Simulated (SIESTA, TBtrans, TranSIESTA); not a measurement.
# Green-function transport: 7 atomic layers of GaSb(001), Sb-terminated, between W(100) leads (relaxed at zero bias, lead layers held)

A study of how the conductance of 7 atomic layers of GaSb(001), Sb-terminated, between W(100) leads (relaxed at zero bias, lead layers held) changes with the level of theory. The current runs along the third cell vector; the first and last atoms are layers of the leads.

Program: SIESTA 5.4.2, TranSIESTA 5.4.2 and TBtrans 5.4.2. Level of theory: PBE, numerical atomic orbitals (DZP), PseudoDojo norm-conserving files converted to PSML; other levels are named step by step, in the first sound run; inputs show where later runs differ. Results are calculated unless marked as measured.

### Step 1. Set-up

The cell holds 33 atoms: 26 W, 4 Sb and 3 Ga. Its edges and angles: a = 4.497 Å, b = 4.497 Å, c = 32.460 Å, α = 90.0°, β = 90.0°, γ = 90.0°. Regions: left electrode layer, 8 atoms (8 W); scattering region, 17 atoms (10 W, 4 Sb and 3 Ga); right electrode layer, 8 atoms (8 W). The structure's axis is c.

### Step 2. Relaxation with the leads held

Contact distances set the coupling to the leads, so they are relaxed before any transport step; the lead layers are held so that they stay copies of the electrode cell.

RELAX.fdf reads:

```
SystemLabel RELAX
NumberOfAtoms 33
NumberOfSpecies 3
%block ChemicalSpeciesLabel
  1 74 W
  2 51 Sb
  3 31 Ga
%endblock ChemicalSpeciesLabel
LatticeConstant 1.0 Ang
%block LatticeVectors
  4.497199 0.000000 0.000000
  0.000000 4.497199 0.000000
  0.000000 0.000000 32.459821
%endblock LatticeVectors
AtomicCoordinatesFormat Ang
%block AtomicCoordinatesAndAtomicSpecies
  0.000000 0.000000 0.795000 1
  2.248600 2.248600 0.795000 1
  2.248600 0.000000 2.385000 1
  0.000000 2.248600 2.385000 1
  0.000000 0.000000 3.975000 1
  2.248600 2.248600 3.975000 1
  2.248600 0.000000 5.565000 1
  0.000000 2.248600 5.565000 1
  0.000000 0.000000 7.155000 1
  2.248600 2.248600 7.155000 1
  2.248600 0.000000 8.745000 1
  0.000000 2.248600 8.745000 1
  0.000000 0.000000 10.864410 2
  2.248600 0.000000 12.387910 3
  2.248600 2.248600 13.911410 2
  0.000000 2.248600 15.434910 3
  0.000000 0.000000 16.958410 2
  2.248600 0.000000 18.481910 3
  2.248600 2.248600 20.005410 2
  2.248600 0.000000 22.124821 1
  0.000000 2.248600 22.124821 1
  0.000000 0.000000 23.714821 1
  2.248600 2.248600 23.714821 1
  2.248600 0.000000 25.304821 1
  0.000000 2.248600 25.304821 1
  0.000000 0.000000 26.894821 1
  2.248600 2.248600 26.894821 1
  2.248600 0.000000 28.484821 1
  0.000000 2.248600 28.484821 1
  0.000000 0.000000 30.074821 1
  2.248600 2.248600 30.074821 1
  2.248600 0.000000 31.664821 1
  0.000000 2.248600 31.664821 1
%endblock AtomicCoordinatesAndAtomicSpecies
XC.Functional GGA
XC.Authors PBE
PAO.BasisSize DZP
PAO.EnergyShift 0.01 Ry
PAO.SplitNorm 0.15
Mesh.Cutoff 250 Ry
ElectronicTemperature 800 K
Spin non-polarized
MaxSCFIterations 70
SCF.MustConverge true
SCF.DM.Tolerance 0.001
SCF.H.Tolerance 0.01 eV
SCF.Mixer.Method Pulay
SCF.Mixer.Weight 0.05
SCF.Mixer.History 10
WriteMullikenPop 1
%block kgrid.MonkhorstPack
  4 0 0 0.0
  0 4 0 0.0
  0 0 1 0.0
%endblock kgrid.MonkhorstPack
Diag.ParallelOverK true
MD.TypeOfRun Broyden
MD.Steps 16
MD.MaxForceTol 0.08 eV/Ang
MD.MaxDispl 0.15 Ang
Geometry.Must.Converge false
WriteForces true
WriteMDXmol true
%block Geometry.Constraints
  atom [1 -- 8]
  atom [26 -- 33]
%endblock Geometry.Constraints
```

Started as:

```
OMP_NUM_THREADS=1 mpirun -n 4 siesta RELAX.fdf > relax.out
```

The log of the run:

```text
[set-up: chosen lines alone; mixer, timer, moment and ruler lines and repeats of a warning are left out throughout]
                           *  WELCOME TO SIESTA  *
reinit: Reading from file RELAX.fdf
reinit: System Label: RELAX
Semicore shell(s) with  8 electrons included in the valence for W
Semicore shell(s) with 10 electrons included in the valence for Sb
Semicore shell(s) with 10 electrons included in the valence for Ga
%block PAO.Basis                 # Define Basis set
# WARNING: This information might be incomplete!
W                     5                    # Species label, number of l-shells
 n=5   0   1                         # n, l, Nzeta
   2.777
   1.000
 n=6   0   2                         # n, l, Nzeta
   6.681      4.937
   1.000      1.000
 n=5   1   1                         # n, l, Nzeta
   3.293
   1.000
 n=6   1   1                         # n, l, Nzeta
   6.681
   1.000
 n=5   2   2                         # n, l, Nzeta
   5.647      3.913
   1.000      1.000
Sb                    4                    # Species label, number of l-shells
 n=5   0   2                         # n, l, Nzeta
   5.307      3.824
   1.000      1.000
 n=5   1   2                         # n, l, Nzeta
   6.817      4.987
   1.000      1.000
 n=4   2   1                         # n, l, Nzeta
   3.101
   1.000
 n=5   2   1                         # n, l, Nzeta
   6.817
   1.000
Ga                    4                    # Species label, number of l-shells
 n=4   0   2                         # n, l, Nzeta
   5.761      4.135
   1.000      1.000
 n=4   1   2                         # n, l, Nzeta
   7.969      5.866
   1.000      1.000
 n=3   2   1                         # n, l, Nzeta
   3.094
   1.000
 n=4   2   1                         # n, l, Nzeta
   7.969
   1.000
%endblock PAO.Basis
siesta: System type = bulk
initatomlists: Number of atoms, orbitals, and projectors:     33   620   958
redata: Spin configuration                          = none
redata: Mesh Cutoff                                 =   250.0000 Ry
redata: Max. number of SCF Iter                     =       70
Total number of electrons:   463.000000
siesta: k-grid: Number of k-points = 11
  [ 1 -- 8 ]
  [ 26 -- 33 ]
                        Begin Broyden opt. move =      0
Attempting to read DM from file... Failed...
InitMesh: MESH = 48 x 48 x 320 = 737280
InitMesh: Mesh cutoff (required, used) =   250.000   268.602 Ry
[...]
iscf     Eharris(eV)        E_KS(eV)     FreeEng(eV)     dDmax    Ef(eV) dHmax(eV)
   scf:    1   -69387.843712   -69655.326882   -69655.563778  1.063891 -2.345849 54.639868
   scf:    2   -62266.720812   -67533.499204   -67533.885554  0.679569 -2.854665273.064622
   scf:    3   -69249.824220   -69732.775071   -69733.025918  0.716722 -2.595614 35.439613
   scf:    4   -69770.090938   -69756.586950   -69756.878573  0.057840 -2.603182 16.021572
   scf:    5   -69759.003456   -69763.593924   -69763.918854  0.109923 -2.755107  8.581655
   scf:    6   -69765.174192   -69765.286253   -69765.605329  0.047698 -2.838609 11.941370
   scf:    7   -69771.290231   -69771.254265   -69771.542898  0.143539 -3.160431  4.007402
   scf:    8   -69765.520954   -69770.559039   -69770.891201  0.097880 -3.176836  9.156135
   scf:    9   -69772.774150   -69772.066317   -69772.400060  0.011364 -3.180850  5.959323
   scf:   10   -69769.940450   -69772.110243   -69772.412954  0.042129 -3.272133  6.503185
   scf:   11   -69773.631142   -69773.335953   -69773.643836  0.013982 -3.275385  0.875311
   scf:   12   -69773.370032   -69773.372408   -69773.684011  0.005058 -3.268209  0.422498
[... 115 or more further cycles, with the geometry moves between them ...]
   scf:    6   -69774.493164   -69774.493030   -69774.719253  0.000500 -3.298495  0.036350
   scf:    7   -69774.493138   -69774.493092   -69774.719291  0.000102 -3.298483  0.027196
   scf:    8   -69774.493278   -69774.493194   -69774.719324  0.000230 -3.298591  0.014379
   scf:    9   -69774.493264   -69774.493233   -69774.719332  0.000111 -3.298684  0.007382
SCF Convergence by DM+H criterion
max |DM_out - DM_in|         :     0.0001109351
max |H_out - H_in|      (eV) :     0.0073820696
SCF cycle converged after 9 iterations
[...]
siesta: E_KS(eV) =           -69774.4932
[...]
Max    0.088907    constrained
[...]
Begin Broyden opt. move =     11
[...]
InitMesh: MESH = 48 x 48 x 320 = 737280
InitMesh: Mesh cutoff (required, used) =   250.000   268.602 Ry
[...]
iscf     Eharris(eV)        E_KS(eV)     FreeEng(eV)     dDmax    Ef(eV) dHmax(eV)
   scf:    1   -69774.151963   -69774.347439   -69774.572779  0.007460 -3.305047  2.133606
   scf:    2   -60726.798969   -66764.507703   -66764.835650  0.737977 -2.997891315.618497
   scf:    3   -69786.218947   -69774.431487   -69774.658795  0.735945 -3.296221  1.463085
   scf:    4   -69774.437898   -69774.483851   -69774.710238  0.003337 -3.297937  0.616533
   scf:    5   -69774.492999   -69774.492646   -69774.719154  0.001425 -3.298032  0.170769
   scf:    6   -69774.493855   -69774.493590   -69774.720105  0.000502 -3.297889  0.047147
   scf:    7   -69774.493685   -69774.493660   -69774.720171  0.000147 -3.297788  0.023493
   scf:    8   -69774.493788   -69774.493730   -69774.720201  0.000203 -3.297851  0.009896
SCF Convergence by DM+H criterion
max |DM_out - DM_in|         :     0.0002027906
max |H_out - H_in|      (eV) :     0.0098964004
SCF cycle converged after 8 iterations
[...]
siesta: E_KS(eV) =           -69774.4937
[...]
Max    0.071509    constrained
[...]
outcoor: Relaxed atomic coordinates (Ang):
[...]
siesta: Final energy (eV):
siesta:  Band Struct. =  -13604.895707
siesta:       Kinetic =   25225.328794
siesta:       Hartree =   68522.185013
siesta:         Edftu =       0.000000
siesta:       Eso     =       0.000000
siesta:    Ext. field =       0.000000
siesta:         Exch. =  -14867.704078
siesta:         Corr. =   -1022.114429
siesta:     Bulk bias =       0.000000
siesta:   Exch.-corr. =  -15889.818507
siesta:  Ion-electron = -165213.786088
siesta:       Ion-ion =   17581.597057
siesta:       Ekinion =       0.000000
siesta: D3 dispersion =       0.000000
siesta:         Total =  -69774.493730
siesta:         Fermi =      -3.297851
[...]
WARNING: BASIS_ENTHALPY and BASIS_HARRIS_ENTHALPY files are deprecated. They will be removed in future releases.
[...]
Job completed
Job completed
```

Wall time 14 min (4 MPI ranks of Arm Neoverse V1, shared host); peak memory 1.6 GiB.

Relaxation path:

| step | energy less that of the first step (eV) |
| --- | --- |
| 1 | 0.0000 |
| 2 | -0.2674 |
| 3 | -0.7487 |
| 4 | -0.9340 |
| 5 | -0.9795 |
| 6 | -1.0248 |
| 7 | -1.0256 |
| 8 | -1.0445 |
| 9 | -1.1104 |
| 10 | -1.1109 |
| 11 | -1.1111 |

The atoms that moved most (Å):

| atom | dx | dy | dz | length |
| --- | --- | --- | --- | --- |
| Sb13 | 0.000 | 0.000 | -0.438 | 0.438 |
| Sb19 | 0.000 | 0.000 | 0.423 | 0.423 |
| Ga14 | 0.000 | 0.000 | -0.153 | 0.153 |
| Ga18 | 0.000 | 0.000 | 0.134 | 0.134 |
| Sb15 | 0.000 | 0.000 | -0.088 | 0.088 |
| Sb17 | 0.000 | 0.000 | 0.085 | 0.085 |
| W12 | 0.000 | 0.000 | -0.084 | 0.084 |
| W21 | 0.000 | 0.000 | 0.076 | 0.076 |

Final coordinates:

```xyz
33
Lattice="4.4972 0.0000 0.0000 0.0000 4.4972 0.0000 0.0000 0.0000 32.4598" Properties=species:S:1:pos:R:3 pbc="T T T"
W     0.0000    0.0000    0.7950
W     2.2486    2.2486    0.7950
W     2.2486    0.0000    2.3850
W     0.0000    2.2486    2.3850
W     0.0000    0.0000    3.9750
W     2.2486    2.2486    3.9750
W     2.2486    0.0000    5.5650
W     0.0000    2.2486    5.5650
W     0.0000    0.0000    7.1376
W     2.2486    2.2486    7.1898
W     2.2486    0.0000    8.6704
W     0.0000    2.2486    8.6614
Sb    0.0000    0.0000   10.4268
Ga    2.2486    0.0000   12.2352
Sb    2.2486    2.2486   13.8232
Ga    0.0000    2.2486   15.4335
Sb    0.0000    0.0000   17.0437
Ga    2.2486    0.0000   18.6156
Sb    2.2486    2.2486   20.4285
W     2.2486    0.0000   22.1950
W     0.0000    2.2486   22.2008
W     0.0000    0.0000   23.6754
W     2.2486    2.2486   23.7302
W     2.2486    0.0000   25.3059
W     0.0000    2.2486   25.3060
W     0.0000    0.0000   26.8948
W     2.2486    2.2486   26.8948
W     2.2486    0.0000   28.4848
W     0.0000    2.2486   28.4848
W     0.0000    0.0000   30.0748
W     2.2486    2.2486   30.0748
W     2.2486    0.0000   31.6648
W     0.0000    2.2486   31.6648
```

This step gave:

* free energy: -69774.7202 eV
* Fermi energy: -3.298 eV
* orbitals: 620
* largest force component on a free atom: 0.07151 eV/Å
* geometry steps: 12

The path lists 11 of the run's 12 geometries; the energy of the last one is missing from the table. From the first geometry to the last the energy changes by -1.11 eV.

### Step 3. The electrode

This step: PBE, numerical atomic orbitals (DZP), PseudoDojo norm-conserving files converted to PSML; periodic bulk run (SIESTA 5.4.2).

System of this step: principal layer of the lead. Symmetry: Im-3m, No. 229, cubic system. The conventional cell has a = 3.180 Å, b = 3.180 Å, c = 3.180 Å, α = 90.00°, β = 90.00°, γ = 90.00°. W has 8 W at 2.75 Å nearest.

The half-infinite leads enter through self-energies, which come from the Hamiltonian of one bulk principal layer. This run also gives the lead's Fermi level, to which the junction is matched.

ELEC.fdf reads:

```
SystemLabel ELEC
NumberOfAtoms 8
NumberOfSpecies 3
%block ChemicalSpeciesLabel
  1 74 W
  2 51 Sb
  3 31 Ga
%endblock ChemicalSpeciesLabel
LatticeConstant 1.0 Ang
%block LatticeVectors
  4.497199 0.000000 0.000000
  0.000000 4.497199 0.000000
  0.000000 0.000000 6.360000
%endblock LatticeVectors
AtomicCoordinatesFormat Ang
%block AtomicCoordinatesAndAtomicSpecies
  0.000000 0.000000 0.795000 1
  2.248600 2.248600 0.795000 1
  2.248600 0.000000 2.385000 1
  0.000000 2.248600 2.385000 1
  0.000000 0.000000 3.975000 1
  2.248600 2.248600 3.975000 1
  2.248600 0.000000 5.565000 1
  0.000000 2.248600 5.565000 1
%endblock AtomicCoordinatesAndAtomicSpecies
XC.Functional GGA
XC.Authors PBE
PAO.BasisSize DZP
PAO.EnergyShift 0.01 Ry
PAO.SplitNorm 0.15
Mesh.Cutoff 300 Ry
ElectronicTemperature 300 K
Spin non-polarized
MaxSCFIterations 200
SCF.MustConverge true
SCF.DM.Tolerance 0.0001
SCF.H.Tolerance 0.001 eV
SCF.Mixer.Method Pulay
SCF.Mixer.Weight 0.05
SCF.Mixer.History 10
WriteMullikenPop 1
%block kgrid.MonkhorstPack
  6 0 0 0.0
  0 6 0 0.0
  0 0 16 0.0
%endblock kgrid.MonkhorstPack
Diag.ParallelOverK true
TS.HS.Save true
TS.DE.Save true
```

Started as:

```
OMP_NUM_THREADS=1 mpirun -n 4 siesta ELEC.fdf > dzp.lead.out
```

The log of the run:

```text
[set-up: chosen lines alone; mixer, timer, moment and ruler lines and repeats of a warning are left out throughout]
                           *  WELCOME TO SIESTA  *
reinit: Reading from file ELEC.fdf
reinit: System Label: ELEC
Semicore shell(s) with  8 electrons included in the valence for W
Semicore shell(s) with 10 electrons included in the valence for Sb
Semicore shell(s) with 10 electrons included in the valence for Ga
%block PAO.Basis                 # Define Basis set
# WARNING: This information might be incomplete!
W                     5                    # Species label, number of l-shells
 n=5   0   1                         # n, l, Nzeta
   2.777
   1.000
 n=6   0   2                         # n, l, Nzeta
   6.681      4.937
   1.000      1.000
 n=5   1   1                         # n, l, Nzeta
   3.293
   1.000
 n=6   1   1                         # n, l, Nzeta
   6.681
   1.000
 n=5   2   2                         # n, l, Nzeta
   5.647      3.913
   1.000      1.000
Sb                    4                    # Species label, number of l-shells
 n=5   0   2                         # n, l, Nzeta
   5.307      3.824
   1.000      1.000
 n=5   1   2                         # n, l, Nzeta
   6.817      4.987
   1.000      1.000
 n=4   2   1                         # n, l, Nzeta
   3.101
   1.000
 n=5   2   1                         # n, l, Nzeta
   6.817
   1.000
Ga                    4                    # Species label, number of l-shells
 n=4   0   2                         # n, l, Nzeta
   5.761      4.135
   1.000      1.000
 n=4   1   2                         # n, l, Nzeta
   7.969      5.866
   1.000      1.000
 n=3   2   1                         # n, l, Nzeta
   3.094
   1.000
 n=4   2   1                         # n, l, Nzeta
   7.969
   1.000
%endblock PAO.Basis
siesta: System type = bulk
initatomlists: Number of atoms, orbitals, and projectors:      8   152   256
redata: Spin configuration                          = none
redata: Mesh Cutoff                                 =   300.0000 Ry
redata: Max. number of SCF Iter                     =      200
Total number of electrons:   112.000000
siesta: k-grid: Number of k-points = 312
Attempting to read DM from file... Failed...
InitMesh: MESH = 48 x 48 x 72 = 165888
InitMesh: Mesh cutoff (required, used) =   300.000   314.848 Ry
[...]
iscf     Eharris(eV)        E_KS(eV)     FreeEng(eV)     dDmax    Ef(eV) dHmax(eV)
   scf:    1   -16476.007935   -16500.896190   -16500.900417  1.044238 -1.955937  5.315237
   scf:    2   -16502.315312   -16501.611034   -16501.615949  0.023557 -2.026431  4.903682
   scf:    3   -16508.234701   -16505.693063   -16505.698401  0.251295 -2.965513  0.025599
   scf:    4   -16505.693938   -16505.694057   -16505.699251  0.006399 -2.942671  0.096520
   scf:    5   -16505.695919   -16505.695063   -16505.700224  0.009257 -2.963990  0.009950
   scf:    6   -16505.695061   -16505.695062   -16505.700224  0.000090 -2.963917  0.010441
   scf:    7   -16505.695079   -16505.695072   -16505.700236  0.000881 -2.967606  0.000272
   scf:    8   -16505.695072   -16505.695072   -16505.700236  0.000012 -2.967636  0.000286
SCF Convergence by DM+H criterion
max |DM_out - DM_in|         :     0.0000118398
max |H_out - H_in|      (eV) :     0.0002859926
SCF cycle converged after 8 iterations
[...]
siesta: E_KS(eV) =           -16505.6951
[...]
Max    0.000010    constrained
[...]
siesta: Final energy (eV):
siesta:  Band Struct. =   -3528.795237
siesta:       Kinetic =    4407.128239
siesta:       Hartree =    1755.997812
siesta:         Edftu =       0.000000
siesta:       Eso     =       0.000000
siesta:    Ext. field =       0.000000
siesta:         Exch. =   -3359.630577
siesta:         Corr. =    -244.122863
siesta:     Bulk bias =       0.000000
siesta:   Exch.-corr. =   -3603.753441
siesta:  Ion-electron =   -8968.700015
siesta:       Ion-ion =  -10096.367668
siesta:       Ekinion =       0.000000
siesta: D3 dispersion =       0.000000
siesta:         Total =  -16505.695072
siesta:         Fermi =      -2.967636
[...]
WARNING: BASIS_ENTHALPY and BASIS_HARRIS_ENTHALPY files are deprecated. They will be removed in future releases.
[...]
Mulliken Atomic Populations:
Atom #   charge [q] valence [e]  Species
     1    -0.000000   14.000000  W
     2     0.000001   13.999999  W
     3    -0.000000   14.000000  W
     4    -0.000000   14.000000  W
     5    -0.000000   14.000000  W
     6     0.000001   13.999999  W
     7    -0.000000   14.000000  W
     8    -0.000000   14.000000  W
--------------------
 Total     0.000000
[...]
Job completed
Job completed
```

It took 26 s on 4 MPI ranks; peak memory 0.88 GiB.

Numbers from this step:

```
free energy                                    : -16505.7002 eV
Fermi energy                                   : -2.968 eV
orbitals                                       : 152
largest coupling past the next principal layer : 0 eV
```

SIESTA lists orbital radii in bohr. The longest on the lead's atoms, 6.68 bohr, is 3.54 Å, so two such orbitals overlap up to 7.07 Å; the nearest atoms of layers two apart are 8.26 Å apart. The projectors of the pseudopotentials let the Hamiltonian reach a little farther than the overlap.

The open system couples each principal layer to its neighbours alone. The stored Hamiltonian has no element past the next layer.

(Continued in part 2 of 4.)

[Logs are printed without paths, hosts, clocks, repeated set-up lines and the standing remarks that a program may print on its own settings, such as how far it seeks lower states.]

[Hosts, paths, dates, database ids (printed as entryN), source tags and the programs' standing remarks are cut or masked in the printed files.]

[The hand estimate by Mott's formula is printed only where it lies within 25 % of the full integral.]
